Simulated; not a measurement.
# ZrSe2 (1T monolayer): band gap by G0W0 on LDA

Wanted: the fundamental gap of ZrSe2 (1T monolayer) with a many-body correction, and what it costs.

Program: an electronic-structure code. Level of theory: LDA, then G0W0 on it, plane waves, PAW. Results are calculated unless marked as measured.

## Step 1: The starting structure

The cell holds 3 atoms: 1 Zr and 2 Se. Its edges and angles: a = 3.790 Å, b = 3.790 Å, c = 33.500 Å, α = 90.0°, β = 90.0°, γ = 120.0°. Vacuum lies along c.

The start is a generated structure, not a measured one. The Coulomb interaction is cut off across the vacuum.

## Step 2: Relaxation

Gaps follow bond lengths, so the structure is brought to rest first.

This step: DFT, LDA, plane waves, PAW; PAW set soft_1.

Contents of input.yaml:

```yaml
crystal:
  lattice:
    - [3.79, 0.0, 0.0]
    - [-1.895, 3.2822362803, 0.0]
    - [0.0, 0.0, 33.5]
  atoms:
    - { symbol: Zr, position: [0.0, 0.0, 0.5] }
    - { symbol: Se, position: [0.3333333333, 0.6666666667, 0.5471641791] }
    - { symbol: Se, position: [0.6666666667, 0.3333333333, 0.4528358209] }
  periodic: [true, true, false]
kpoints:
  mp_grid: { grid: [6, 6, 1] }
hamiltonian:
  xc: lda
  pseudopotentials: { kind: paw, paw: { folder: soft_1 }, xc_functional: pbe }
scf:
  occupations: { method: fermi_dirac, width: 0.02 }
relax:
  f_tol: 0.01
  max_steps: 100
  cell: {}
output:
  write_density: true
  write_potential: true
  elf: true
  volumetric_format: npy
```

Run with:

```
$ dft run input.yaml --threads 4 --pin off --max-ram 17510MiB --backend cpu --events-out ev --progress --plain --runs-dir out
```

Numbers of over 12 decimals in the logs are rounded to 6 here.

Output:

```text
Engine: dft, aarch64-unknown-linux-gnu
Pseudopotentials: kind: paw
Pseudopotential: Zr, paw, valence charge 12, recommended cutoff 420 eV (normal), soft_1/Zr.paw
Pseudopotential: Se, paw, valence charge 16, recommended cutoff 420 eV (normal), soft_1/Se.paw
Functional definition: SPW92
  exchange = slater_x
  correlation = pw_c
Crystal: 3 atoms, lattice volume = 416.729 Å³
Basis set: ecut = 420 eV, 8175 PW (Γ)
Bands: 27, of which v1, the nominal top of the filled ones, is band 22 counted from 1 (21 counted from 0)
Symmetry: 12 space group operations
Space group: P-3m1 (ITA 164), of the structure as read, at distance tolerance 7.5e-5 Å
k-points: 7 of 36
Non-local potential: Zr, projectors of the file, l = 0: 3, l = 1: 2, l = 2: 2, l = 3: 1
Non-local potential: Se, projectors of the file, l = 0: 2, l = 1: 2, l = 2: 3, l = 3: 1
PAW form: soft (Blöchl's): semilocal exchange-correlation on the pseudo side does not see the compensation charge
PAW frozen core: Zr, regenerated for the run's functional, and the local potential with it (the file was generated under x = pbe(κ = 0.804, μ = 0.219515), c = pbe(β = 0.066725))
PAW frozen core: Se, regenerated for the run's functional, and the local potential with it (the file was generated under x = pbe(κ = 0.804, μ = 0.219515), c = pbe(β = 0.066725))
PAW one-centre angular grid: Zr, 590 points (default); XC on 64 Gauss nodes
PAW one-centre angular grid: Se, 590 points (default); XC on 64 Gauss nodes
Initial density: superposition of atomic densities (neutral atoms: chi_scale 0, normalization atom)
Initial wavefunctions: pseudopotential atomic-orbital guess
Functional: x = slater, c = lda
SCF iter   1: F=—  HF=-14848.433120 eV  |F-HF|=—  |Δ(HF+E_count)|=         —  Δρ=1.69e-2  dr2=1.87e0  ethr=3.10e-3  ⟨swp⟩=14.4  Hψ=1241  notcnv=0
preconditioner: auto → Resta (q_TF=auto, 1.876 Å⁻¹)  ε∞=1.8  [insulator: Δε(μ)=1.105 eV  Ē_g=8.337 eV  σ=0.020 eV  W_gap=1.00  n_scr=20 (ndim 8)  ℏωp=7.3 eV  f_vac=0.787  D(μ)=0.00/eV (n_scr^D=0)  ε∞_Penn≈1.8  vacuum switching on, ρ_ref=5.0e-3 e/Å³]
SCF iter   2: F=—  HF=-14847.888477 eV  |F-HF|=—  |Δ(HF+E_count)|=   5.45e-1  Δρ=6.84e-3  dr2=3.78e-1  ethr=3.10e-3  ⟨swp⟩=4.1  Hψ=416  notcnv=0  defer=6
SCF iter   3: F=—  HF=-14847.841035 eV  |F-HF|=—  |Δ(HF+E_count)|=   4.74e-2  Δρ=4.44e-3  dr2=1.61e-1  ethr=8.59e-4  ⟨swp⟩=3.4  Hψ=318  notcnv=0  defer=6
SCF iter   4: F=—  HF=-14847.812664 eV  |F-HF|=—  |Δ(HF+E_count)|=   2.84e-2  Δρ=1.65e-3  dr2=7.49e-3  ethr=3.66e-4  ⟨swp⟩=3.6  Hψ=320  notcnv=0  defer=6
SCF iter   5: F=—  HF=-14847.812225 eV  |F-HF|=—  |Δ(HF+E_count)|=   4.39e-4  Δρ=2.31e-4  dr2=1.31e-4  ethr=1.70e-5  ⟨swp⟩=3.7  Hψ=419  notcnv=0  defer=5
SCF iter   6: F=—  HF=-14847.812257 eV  |F-HF|=—  |Δ(HF+E_count)|=   3.25e-5  Δρ=4.06e-5  dr2=1.51e-5  ethr=2.97e-7  ⟨swp⟩=3.3  Hψ=395  notcnv=0  defer=5
SCF iter   7: F=—  HF=-14847.812242 eV  |F-HF|=—  |Δ(HF+E_count)|=   1.58e-5  Δρ=1.81e-5  dr2=9.78e-7  ethr=3.42e-8  ⟨swp⟩=3.0  Hψ=389  notcnv=0  defer=5
SCF iter   8: F=-14847.812242 eV  HF=-14847.812242 eV  |F-HF|=4.99e-8  |Δ(HF+E_count)|=   7.56e-7  Δρ=3.52e-6  dr2=6.00e-8  ethr=2.27e-10  ⟨swp⟩=15.1  Hψ=1891  notcnv=0
SCF 1 converged in 8 iterations: F = -14847.812242 eV  dr2 = 6.00e-8
  greatest PAW one-centre occupation: 1.000 electrons in one spin orbital (limit 2), on the Se atom at site 2 (counted from 0), in its partial waves of l = 2
relax step   1: F+E_penalty+E_count = -14847.81224238 eV  Δ(F+E_penalty+E_count) = +0.000e0 eV  max|allowed force component| = 5.021e-1 eV/Å  Δτ_max = 0.0000 Å  P = -2.627 N/m  Ω = 416.729 Å³  fix = [c, alpha, beta]  reactions: c -0.000 N/m  (8 SCF iters, dr2 threshold 1.00e-7 eV, accepted)
[...]
relax step   2: F+E_penalty+E_count = -14847.73698560 eV  Δ(F+E_penalty+E_count) = +7.526e-2 eV  max|allowed force component| = 1.175e0 eV/Å  Δτ_max = 0.1325 Å  P = +2.608 N/m  Ω = 404.928 Å³  energy of the carried Pulay correction = +1.978e-4 eV  fix = [c, alpha, beta]  (7 SCF iters, dr2 threshold 3.00e-7 eV, rejected (line search))
[...]
relax step   3: F+E_penalty+E_count = -14847.86031714 eV  Δ(F+E_penalty+E_count) = -4.807e-2 eV  max|allowed force component| = 4.665e-2 eV/Å  Δτ_max = 0.0192 Å  P = -0.365 N/m  Ω = 403.720 Å³  energy of the carried Pulay correction = +2.184e-4 eV  fix = [c, alpha, beta]  reactions: c -0.000 N/m  (10 SCF iters, accepted)
[...]
relax step   4: F+E_penalty+E_count = -14847.86115226 eV  Δ(F+E_penalty+E_count) = -8.351e-4 eV  max|allowed force component| = 5.028e-3 eV/Å  Δτ_max = 0.0007 Å  P = +0.029 N/m  Ω = 401.119 Å³  energy of the carried Pulay correction = +2.629e-4 eV  fix = [c, alpha, beta]  reactions: c +0.000 N/m  (5 SCF iters, dr2 threshold 1.93e-7 eV, accepted)
[...]
relax step   5: F+E_penalty+E_count = -14847.86088817 eV  Δ(F+E_penalty+E_count) = +2.641e-4 eV  max|allowed force component| = 5.168e-3 eV/Å  Δτ_max = 0.0000 Å  P = +0.030 N/m  Ω = 401.119 Å³  fix = [c, alpha, beta]  reactions: c +0.000 N/m  stress off target by 2.97e-2 N/m on what of the cell is left free  SCF on the basis re-selected at this cell (its energy is not comparable with the rows above)  (7 SCF iters)
basis re-selected at this cell: Δ(F+E_penalty+E_count) = +2.641e-4 eV, ΔP = +0.001 N/m vs the last step (what re-selecting the basis moved, of the pressure what is left beyond the Pulay correction that the steps carried, after the strain that the cell walked since its last selection, with what the two solves' SCF thresholds leave and, on support functions, any second-order correction that the steps lacked; it is no measure of the basis error at this ecutwfc). The dense FFT grid was sized anew with the basis: this SCF ran on 25×25×225 points, the steps before it on 27×27×225, so part of this shift can come from that change (see relax.cell in the input reference). [rest of the remark cut]
WARN: The output density's exchange-correlation potential varies sharply where the density is thin. Do not read a vacuum level from v_tot or v_xc, or from such a field of the output density. On a cell that repeats whose density bears no net charge and no dipole along the vacuum's axis use v_es (v_loc + v_h of the components); under efield.dipole_correction with no amplitude use v_es + v_field, which holds any externa [...]
SCF converged after 7 iterations
Free energy (F): -14847.860888 eV
Harris-Foulkes:  -14847.860888 eV  (|F-HF|=6.91e-11)
Internal energy: -14847.860859 eV  (E = F + TS)
E sigma→0 (E₀):  -14847.860873 eV
Entropy (-TS):   -0.000030 eV (-0.010 meV/atom)
Fermi energy:    -5.537822 eV
--- Per-component energies (eV) ---
  E_band       = -1534.438631
  E_kinetic    = 540.325096
  E_local      = -104661.565913  (includes V_loc(G=0)·N_el)
  E_nonlocal   = -623.963460
  E_hartree    = 52030.542318
  E_xc         = -324.131157
  E_vxc        = -364.909375  (∫ρ·V_xc dr)
  E_paw        = -6950.016189  (= ΣΔE_a)
  E_vpaw       = -485.408615  (= ΣTr[D̂ρ^β])
  E_aug_tail   = -0.000770  (compensation charges beyond the density's cutoff)
  E_ewald      = 45136.144095
  E_core_change = 4.805120  (= ΣΔE_core)
  E_smearing   = -0.000030  (= −TS)
  E_closure    = -0.000000  (closes the sum)
  Σ components = -14847.860888   (vs F -14847.860888, Δ=0.00e0)
--- Forces (eV/Å), atoms counted from 1 ---
  atom   1  Zr     0.00000000     0.00000000     0.00000000
  atom   2  Se     0.00000000     0.00000000     0.00516768
  atom   3  Se     0.00000000    -0.00000000    -0.00516768
  max |Σ_I F_I| component: 2.31e-18 eV/Å
--- 2D stress c σ (N/m, compression-positive) ---
        0.029722      -0.000000       0.000000
       -0.000000       0.029722       0.000000
        0.000000       0.000000       0.000000
  P = ½ c Tr σ = 0.0297 N/m
--- Band table (eV; the first three rows and the last of 7) ---
  k-point 0: bands = [... 18 lower, -8.3532, -6.9952, -5.6805, -5.6805, -4.6806, -4.6806, -4.0823, -1.1828, ... 1 higher]
  k-point 1: bands = [... 18 lower, -8.2253, -7.4275, -6.4987, -6.4259, -4.7280, -3.8512, -3.5615, -2.0406, ... 1 higher]
  k-point 2: bands = [... 18 lower, -8.5908, -8.1909, -6.9454, -6.8232, -5.2018, -3.2403, -2.9845, -1.3320, ... 1 higher]
  k-point 6: bands = [... 18 lower, -9.3429, -7.9468, -7.9468, -7.8036, -3.8800, -3.2685, -3.2685, -1.1539, ... 1 higher]
  the weakly bound empty levels are not read free of the cell's end (no_gap_told)
--- Relaxed structure (4 steps of the walk, 3 accepted, 1 SCFs on fresh bases) ---
  F+E_penalty+E_count = -14847.86088817 eV   max|allowed force component| = 5.168e-3 eV/Å   (the final SCF, on the basis selected at the relaxed cell)
  cell:  # Å, volume = 401.1190 Å³
    - [3.718338, 0.0, 0]
    - [-1.859169, 3.220175, 0]
    - [0, 0, 33.5]
  atoms:
    - { symbol: Zr, position: [0, 0, 0.5] }
    - { symbol: Se, position: [0.333333, 0.666667, 0.546612] }
    - { symbol: Se, position: [0.666667, 0.333333, 0.453388] }
```

Run time: 7.1 s. Hardware: 4 threads of Arm Neoverse V2, shared host; peak memory 0.71 GiB; 24 s of CPU time.

Relaxation path:

```tsv
step	energy less that of the first step (eV)	largest force component (eV/Å)	volume (Å³)
1	0.0000	0.5021	416.73
2	0.0753	1.1750	404.93
3	-0.0481	0.0466	403.72
4	-0.0489	0.0050	401.12
5*	-0.0486	0.0052	401.12
```

Relaxation steps marked * repeat the geometry before them on a plane-wave basis chosen anew for their cell, so energy and pressure can jump there. Relaxation step 2 was tried and not accepted.

Forces are held to the 12 operations that the run works with; a distortion that breaks them can't arise in this run.

```tsv
cell as run	before	after	change
a (Å)	3.790	3.718	-1.9 %
b (Å)	3.790	3.718	-1.9 %
```

The atoms that moved most (Å, along periodic axes as changes of fractional coordinates times the final cell, across vacuum about the mean position):

```tsv
atom	dx	dy	dz	length
Se3	0.000	0.000	0.018	0.018
Se2	0.000	0.000	-0.018	0.018
```

The relaxed structure:

```xyz
3
Lattice="3.7183 0.0000 0.0000 -1.8592 3.2202 0.0000 0.0000 0.0000 33.5000" Properties=species:S:1:pos:R:3
Zr    0.0000    0.0000   16.7500
Se    0.0000    2.1468   18.3115
Se    1.8592    1.0734   15.1885
```

## Step 3: Bands along the symmetry lines

The cheap functional maps the bands first; the places of the edges decide which points the dearer methods must see.

The cell differs from the one that the last finished run ended in (c 33.500 → 29.400 Å).

Contents of input.yaml:

```yaml
crystal:
  lattice:
    - [3.7183383315, 0.0, 0.0]
    - [-1.8591691658, 3.220175455, 0.0]
    - [0.0, 0.0, 29.4]
  atoms:
    - { symbol: Zr, position: [0.0, 0.0, 0.5] }
    - { symbol: Se, position: [0.3333333333, 0.6666666667, 0.5531124718] }
    - { symbol: Se, position: [0.6666666667, 0.3333333333, 0.4468875282] }
  periodic: [true, true, false]
kpoints:
  mp_grid: { grid: [6, 6, 1] }
  band_path:
    path:
      - [0, 0, 0]
      - [0.5, 0, 0]
      - [0.3333333333333, 0.3333333333333, 0]
      - [0, 0, 0]
    npoints: 10
hamiltonian:
  xc: lda
  pseudopotentials: { kind: paw, paw: { folder: soft_1 }, xc_functional: pbe }
scf:
  occupations: { method: fermi_dirac, width: 0.02 }
  n_extra_bands: 5
output:
  eigenvalues: true
  forces: true
  stress: true
  write_density: true
  write_potential: true
  elf: true
  volumetric_format: npy
```

Output:

```text
[...]
Crystal: 3 atoms, lattice volume = 352.027 Å³
Basis set: ecut = 420 eV, 6879 PW (Γ)
Bands: 27, of which v1, the nominal top of the filled ones, is band 22 counted from 1 (21 counted from 0)
Symmetry: 12 space group operations
[...]
k-points: 7 of 36
[...]
SCF iter   1: F=—  HF=-14848.470039 eV  |F-HF|=—  |Δ(HF+E_count)|=         —  Δρ=1.79e-2  dr2=1.74e0  ethr=3.10e-3  ⟨swp⟩=14.0  Hψ=1208  notcnv=0
[...]
SCF iter   8: F=-14847.860890 eV  HF=-14847.860890 eV  |F-HF|=1.17e-8  |Δ(HF+E_count)|=   3.60e-7  Δρ=3.37e-6  dr2=7.45e-8  ethr=2.27e-10  ⟨swp⟩=22.0  Hψ=2178  notcnv=0
SCF 1 converged in 8 iterations: F = -14847.860890 eV  dr2 = 7.45e-8
[...]
NSCF: frozen V_eff on 31 k-points
[...]
SCF converged after 8 iterations
Free energy (F): -14847.860890 eV
[...]
Internal energy: -14847.860861 eV  (E = F + TS)
E sigma→0 (E₀):  -14847.860875 eV
Entropy (-TS):   -0.000030 eV (-0.010 meV/atom)
Fermi energy:    -5.538004 eV
[...]
--- Forces (eV/Å), atoms counted from 1 ---
  atom   1  Zr     0.00000000     0.00000000     0.00000000
  atom   2  Se     0.00000000    -0.00000000     0.00531272
  atom   3  Se    -0.00000000     0.00000000    -0.00531272
  max |Σ_I F_I| component: 8.67e-19 eV/Å
--- 2D stress c σ (N/m, compression-positive) ---
        0.030088       0.000000       0.000000
        0.000000       0.030088       0.000000
        0.000000       0.000000       0.000000
  P = ½ c Tr σ = 0.0301 N/m
--- Band table (eV; the first three rows and the last of 7) ---
  k-point 0: bands = [... 18 lower, -8.3533, -6.9954, -5.6807, -5.6807, -4.6807, -4.6807, -4.0825, -1.1828, ... 1 higher]
  k-point 1: bands = [... 18 lower, -8.2254, -7.4277, -6.4989, -6.4260, -4.7281, -3.8513, -3.5617, -2.0408, ... 1 higher]
  k-point 2: bands = [... 18 lower, -8.5910, -8.1910, -6.9457, -6.8234, -5.2020, -3.2405, -2.9847, -1.3322, ... 1 higher]
  k-point 6: bands = [... 18 lower, -9.3431, -7.9470, -7.9470, -7.8038, -3.8801, -3.2686, -3.2686, -1.1540, ... 1 higher]
```

It took 2.8 s on 4 threads; peak memory 0.65 GiB; 10 s of CPU time.

The column dr2 measures how far the density is from self-consistency, as an energy; F and HF (Harris–Foulkes) agree once it is small.

This step gave:

```
filled bands                    : 22
gap                             : 0.2935 eV
valence top at                  : Γ
conduction bottom at            : M
least direct gap                : 1.0000 eV
cell height                     : 29.40 Å
thickness between outer atoms   : 3.123 Å
ionisation potential (top face) : 5.681 eV
electron affinity (top face)    : 5.387 eV
```

The gap is indirect, with the least direct gap 0.71 eV higher.

The electronic bands at the labelled points (eV, zero at the top of the highest nominally filled band):

```tsv
point	band 19	band 20	band 21	band 22	band 23	band 24	band 25	band 26
Γ	-2.67	-1.31	0.00	0.00	1.00	1.00	1.60	4.50
halfway	-2.74	-2.48	-1.05	-0.88	0.70	2.21	2.43	3.72
M	-2.77	-2.62	-1.61	-1.10	0.29	2.63	3.03	4.96
halfway	-2.69	-2.54	-2.20	-1.69	1.13	2.60	2.72	4.24
K	-3.66	-2.27	-2.27	-2.12	1.80	2.41	2.41	4.53
halfway	-3.06	-2.24	-1.88	-0.89	1.30	1.73	2.78	3.81
Γ	-2.67	-1.31	0.00	0.00	1.00	1.00	1.60	4.50
```

ELF in the ca plane at fractional y = 0.000, with atoms of Zr within 0.2 Å of it. It is the smooth field of the valence electrons, not physical close to the nuclei.

Ten even steps from '0' (0.00) to '9' (0.75), each cell a mean:
```
00000000000000000001117968931110000000000000
00000000000000000123323899623431000000000000
00000000000000002467863333247775210000000000
00000000000000014689996312589997521000000000
00000000000000125899998534799998631000000000
00000000000000025799998423699998631000000000
00000000000000013578984212368986420000000000
00000000000000001245542576425653100000000000
00000000000000000012215999821211000000000000
00000000000000000000017936930000000000000000
```
Columns run along c (16.0 Å, from fractional 0.20 to 0.75 of the cell), rows up along a (3.7 Å). Atoms in or near the plane, at fractional coordinates: Zr at (0.50, 0.00).

Valence density in the ca plane at fractional y = 0.000, with atoms of Zr within 0.2 Å of it. It is the smooth field of the valence electrons, not physical close to the nuclei.

Values in e/Å³, 6 rows by 16 columns, each cell a mean:
```
0.0 0.0 0.0 0.0 0.0 0.0 0.0 0.1 2.3 2.3 0.1 0.0 0.0 0.0 0.0 0.0
0.0 0.0 0.0 0.0 0.0 0.0 0.1 0.2 0.5 0.5 0.2 0.1 0.0 0.0 0.0 0.0
0.0 0.0 0.0 0.0 0.0 0.0 0.1 0.4 0.2 0.2 0.4 0.1 0.0 0.0 0.0 0.0
0.0 0.0 0.0 0.0 0.0 0.0 0.1 0.3 0.2 0.2 0.3 0.1 0.0 0.0 0.0 0.0
0.0 0.0 0.0 0.0 0.0 0.0 0.1 0.2 0.9 0.9 0.2 0.1 0.0 0.0 0.0 0.0
0.0 0.0 0.0 0.0 0.0 0.0 0.0 0.1 2.7 2.7 0.1 0.0 0.0 0.0 0.0 0.0
```
Columns run along c (16.0 Å, from fractional 0.20 to 0.75 of the cell), rows up along a (3.7 Å). Atoms in or near the plane, at fractional coordinates: Zr at (0.50, 0.00).

(Continued in part 2 of 2.)

[Paths, hosts, dates, memory and timing lines, banners, echoed tables and standing remarks are left out of the program output.]

[Logs are printed without paths, hosts, clocks, repeated set-up lines and the standing remarks that a program may print on its own settings, such as how far it seeks lower states.]

[Runs of the session that timed out or met a known fault of the program may be left out.]

[Cells called generated may have been cut or substituted from an entry of the Crystallography Open Database or the Materials Project.]

[Hosts, paths, dates, database ids (printed as entryN), source tags and the programs' standing remarks are cut or masked in the printed files.]
